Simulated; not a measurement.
# TiO2 (1T sheet): how robust is the cRPA U?

Aim: hold the target of a cRPA run on TiO2 (1T sheet) and move one thing at a time.

Calculated with an electronic-structure code; constrained RPA on PBEsol, plane waves, PAW.

Most raw output is cut from this account.

### Step 1. Starting point

The cell holds 3 atoms: 1 Ti and 2 O. Cell: a = 2.958 Å, b = 2.958 Å, c = 28.557 Å, α = 90.0°, β = 90.0°, γ = 120.0°. Vacuum lies along c.

The structure was relaxed with PBEsol. The structure was generated from a model, not taken from a measurement. The runs that relaxed it are not among those shown. The program's search for lower electronic states was switched off, so nothing shows that the state found is the lowest. The default PAW set here is soft_2. Its files were made with PBE. The Coulomb interaction is cut off across the vacuum.

### Step 2. Base: Ti t2g, bands c1 to c3, 6×6×1 mesh, medium accuracy

Constrained RPA screens the interaction with every transition except those inside the target bands, which a later many-body model would treat itself.

input.yaml

```yaml
crystal:
  lattice:
    - [0.0, 2.09137649, 2.09137649]
    - [2.09137649, -2.09137649, 0.0]
    - [16.48760825, 16.48760825, -16.48760825]
  atoms:
    - { symbol: Ti, position: [0.0, 0.0, 0.3217853089] }
    - { symbol: O, position: [0.3333333333, 0.6666666667, 0.3554249947] }
    - { symbol: O, position: [0.6666666667, 0.3333333333, 0.2881456232] }
  periodic: [true, true, false]
kpoints:
  mp_grid: { grid: [12, 12, 1] }
hamiltonian:
  xc: pbesol
scf:
  occupations: { method: gaussian, width: 0.08 }
  n_extra_bands: 19
  max_iter: 150
  lower_state_search: "off"
output:
  crpa:
    kmesh: [6, 6, 1]
    target_bands: [c1, c3]
    projections: [{ species: Ti, l: d, shell: 3, orbitals: [dxz, dyz, dxy] }]
  local_orbitals:
    kmesh: [12, 12, 1]
    orbitals: [{ species: Ti, l: d, shell: 3, orbitals: [dxz, dyz, dxy] }]
    window: { bands: [c1, c3] }
    seedname: lo
```

Started as:

```console
$ dft run input.yaml --threads 4 --pin off --max-ram 14745MiB --backend cpu --events-out ev --progress --plain --runs-dir out
```

It took 45 s on 4 threads of Arm Neoverse V1, shared host; peak memory 1.3 GiB; 2.8 min of CPU time.

This step gave:

```yaml
u: 4.450 eV
u_prime_inter_orbital: 3.604 eV
j: 0.4125 eV
bare_v: 15.71 eV
bare_j: 0.5504 eV
stated_bound_on_u: 0.01010 eV
u_over_bare_v: 0.2833
electrons_in_the_window: 0
head_of_the_constrained_inverse_dielectric_matrix: 0.6698
least_eigenvalue_of_the_projection_s_overlap: 0.6279
target_functions: 3
bands_in_the_sums: 30
r_m_s_miss_of_the_model_bands: 1.35e-4 eV
width_of_the_target_bands: 1.803 eV
weight_of_the_projected_orbitals_in_the_window: 0.8326
```

On the Ti t2g shell, screening brings the on-site interaction from 15.7 eV down to U = 4.45 eV.

### Step 3. Changed: 9×9×1 mesh

input.yaml, as its differences from that of step 2:

```diff
@@ -21,9 +21,4 @@
   crpa:
-    kmesh: [6, 6, 1]
+    kmesh: [9, 9, 1]
     target_bands: [c1, c3]
     projections: [{ species: Ti, l: d, shell: 3, orbitals: [dxz, dyz, dxy] }]
-  local_orbitals:
-    kmesh: [12, 12, 1]
-    orbitals: [{ species: Ti, l: d, shell: 3, orbitals: [dxz, dyz, dxy] }]
-    window: { bands: [c1, c3] }
-    seedname: lo
```

Run time: 2.1 min. Hardware: 4 threads; peak memory 1.4 GiB; 8.1 min of CPU time.

Numbers from this step:

| Item | Value |
| --- | --- |
| U | 4.454 eV |
| U prime (inter-orbital) | 3.608 eV |
| J | 0.4123 eV |
| bare V | 15.69 eV |
| bare J | 0.5502 eV |
| stated bound on U | 0.01005 eV |
| U over bare V | 0.2839 |
| electrons in the window | 0 |
| head of the constrained inverse dielectric matrix | 0.6875 |
| least eigenvalue of the projection's overlap | 0.6300 |
| target functions | 3 |
| bands in the sums | 30 |
| width of the target bands | 1.803 eV |
| weight of the projected orbitals in the window | 0.8326 |

On the Ti t2g shell, screening brings the on-site interaction from 15.7 eV down to U = 4.45 eV.

### Step 4. Changed: accuracy low

input.yaml, as its differences from that of step 3:

```diff
@@ -21,4 +21,5 @@
   crpa:
-    kmesh: [9, 9, 1]
+    kmesh: [6, 6, 1]
     target_bands: [c1, c3]
     projections: [{ species: Ti, l: d, shell: 3, orbitals: [dxz, dyz, dxy] }]
+    accuracy: low
```

Wall time 30 s (4 threads); peak memory 1.3 GiB; 1.9 min of CPU time.

Numbers from this step:

```yaml
u: 4.404 eV
u_prime_inter_orbital: 3.565 eV
j: 0.4092 eV
bare_v: 15.71 eV
bare_j: 0.5504 eV
stated_bound_on_u: 0.1322 eV
u_over_bare_v: 0.2804
electrons_in_the_window: 0
head_of_the_constrained_inverse_dielectric_matrix: 0.6698
least_eigenvalue_of_the_projection_s_overlap: 0.6279
target_functions: 3
bands_in_the_sums: 30
width_of_the_target_bands: 1.803 eV
weight_of_the_projected_orbitals_in_the_window: 0.8326
```

On the Ti t2g shell, screening brings the on-site interaction from 15.7 eV down to U = 4.40 eV.

### Step 5. Changed: smooth pair densities

input.yaml, as its differences from that of step 4:

```diff
@@ -24,2 +24,2 @@
     projections: [{ species: Ti, l: d, shell: 3, orbitals: [dxz, dyz, dxy] }]
-    accuracy: low
+    pair_densities: pseudo
```

Wall time 41 s (4 threads); peak memory 1.3 GiB.

This step gave:

```yaml
u: 4.464 eV
u_prime_inter_orbital: 3.600 eV
j: 0.4210 eV
bare_v: 15.71 eV
bare_j: 0.5504 eV
stated_bound_on_u: 0.01140 eV
u_over_bare_v: 0.2842
electrons_in_the_window: 0
head_of_the_constrained_inverse_dielectric_matrix: 0.6698
least_eigenvalue_of_the_projection_s_overlap: 0.6279
target_functions: 3
bands_in_the_sums: 30
width_of_the_target_bands: 1.803 eV
weight_of_the_projected_orbitals_in_the_window: 0.8326
```

On the Ti t2g shell, screening brings the on-site interaction from 15.7 eV down to U = 4.46 eV.

### Step 6. Changed: a wide Fermi-Dirac smearing

input.yaml, as its differences from that of step 5:

```diff
@@ -15,3 +15,3 @@
 scf:
-  occupations: { method: gaussian, width: 0.08 }
+  occupations: { method: fermi_dirac, width: 0.5 }
   n_extra_bands: 19
@@ -24,2 +24 @@
     projections: [{ species: Ti, l: d, shell: 3, orbitals: [dxz, dyz, dxy] }]
-    pair_densities: pseudo
```

Wall time 3.9 s (4 threads); peak memory 0.53 GiB.

The self-consistent loop converged; the step after it was not made. The program's words: cRPA refused: cRPA: band v3 at k-index 0 must be full below output.crpa.target_bands = [c1, c3] or empty above, but its occupation deviates by 1.35e-2 of a full band (tolerance 1e-3). Include the band in the window or, for the tail of a fermi_dirac temperature, lower scf.occupations.width or leave the width out

The fault put into this input: a wide Fermi-Dirac smearing.

### Step 7. Changed: potentials

This step: constrained RPA on PBEsol, plane waves, norm-conserving pseudopotentials.

input.yaml, as its differences from that of step 6:

```diff
@@ -14,4 +14,5 @@
   xc: pbesol
+  pseudopotentials: { kind: nc }
 scf:
-  occupations: { method: fermi_dirac, width: 0.5 }
+  occupations: { method: gaussian, width: 0.08 }
   n_extra_bands: 19
```

Wall time 2.8 min (4 threads); peak memory 4.1 GiB.

This step gave:

| Property | Result |
| --- | --- |
| U | 4.474 eV |
| U prime (inter-orbital) | 3.631 eV |
| J | 0.4122 eV |
| bare V | 15.70 eV |
| bare J | 0.5510 eV |
| stated bound on U | 0.009336 eV |
| U over bare V | 0.2850 |
| electrons in the window | 0 |
| head of the constrained inverse dielectric matrix | 0.6718 |
| least eigenvalue of the projection's overlap | 0.6285 |
| target functions | 3 |
| bands in the sums | 30 |
| width of the target bands | 1.801 eV |
| weight of the projected orbitals in the window | 0.8338 |

On the Ti t2g shell, screening brings the on-site interaction from 15.7 eV down to U = 4.47 eV.

### Step 8. Changed: r2SCAN

This step: constrained RPA on r2SCAN, plane waves, PAW.

input.yaml, as its differences from that of step 7:

```diff
@@ -13,4 +13,3 @@
 hamiltonian:
-  xc: pbesol
-  pseudopotentials: { kind: nc }
+  xc: r2scan
 scf:
```

Wall time 84 s (4 threads); peak memory 1.8 GiB.

Numbers from this step:

```yaml
u: 4.894 eV
u_prime_inter_orbital: 4.001 eV
j: 0.4370 eV
bare_v: 16.13 eV
bare_j: 0.5748 eV
stated_bound_on_u: 0.01017 eV
u_over_bare_v: 0.3034
electrons_in_the_window: 0
head_of_the_constrained_inverse_dielectric_matrix: 0.6954
least_eigenvalue_of_the_projection_s_overlap: 0.6454
target_functions: 3
bands_in_the_sums: 30
width_of_the_target_bands: 1.807 eV
weight_of_the_projected_orbitals_in_the_window: 0.8435
```

On the Ti t2g shell, screening brings the on-site interaction from 16.1 eV down to U = 4.89 eV.

### Step 9. Side by side

Times are wall times on 4 threads of Arm Neoverse V1, shared host, good to a factor of about two.

| run | bare V (eV) | U (eV) | J (eV) | bound on U (eV) | width (eV) | time |
| --- | --- | --- | --- | --- | --- | --- |
| target window | 15.71 | 4.450 | 0.412 | 0.0101 | 1.80 | 45 s |
| 9×9×1 mesh | 15.69 | 4.454 | 0.412 | 0.0101 | 1.80 | 2.1 min |
| accuracy low | 15.71 | 4.404 | 0.409 | 0.1322 | 1.80 | 30 s |
| smooth pair densities | 15.71 | 4.464 | 0.421 | 0.0114 | 1.80 | 41 s |
| potentials | 15.70 | 4.474 | 0.412 | 0.0093 | 1.80 | 2.8 min |
| r2SCAN | 16.13 | 4.894 | 0.437 | 0.0102 | 1.81 | 84 s |

### Step 10. Results

```yaml
target_window: U 4.45 eV, J 0.41 eV
9x9x1_mesh: U 4.45 eV, J 0.41 eV
accuracy_low: U 4.40 eV, J 0.41 eV
smooth_pair_densities: U 4.46 eV, J 0.42 eV
potentials: U 4.47 eV, J 0.41 eV
r2scan: U 4.89 eV, J 0.44 eV
```

**Reading.** 9×9×1 mesh moves U by +0.004 eV (within the solver's bounds, for the mean over orbitals) at 2.8 times the time. Accuracy low moves U by −0.05 eV (within the solver's bounds, for the mean over orbitals). Smooth pair densities moves U by +0.01 eV (within the solver's bounds, for the mean over orbitals). Potentials moves U by +0.02 eV at 3.8 times the time. r2SCAN moves U by +0.44 eV. The printed bound covers the solver alone, not the mesh. The parent state is non-magnetic and the interaction static (zero frequency); U depends on the window and the orbitals, so it belongs to this model alone.

[Paths, hosts, dates, memory and timing lines, banners, echoed tables and standing remarks are left out of the program output.]

[Logs are printed without paths, hosts, clocks, repeated set-up lines and the standing remarks that a program may print on its own settings, such as how far it seeks lower states.]

[Runs of the session that timed out or met a known fault of the program may be left out.]

[Hosts, paths, dates, database ids (printed as entryN), source tags and the programs' standing remarks are cut or masked in the printed files.]
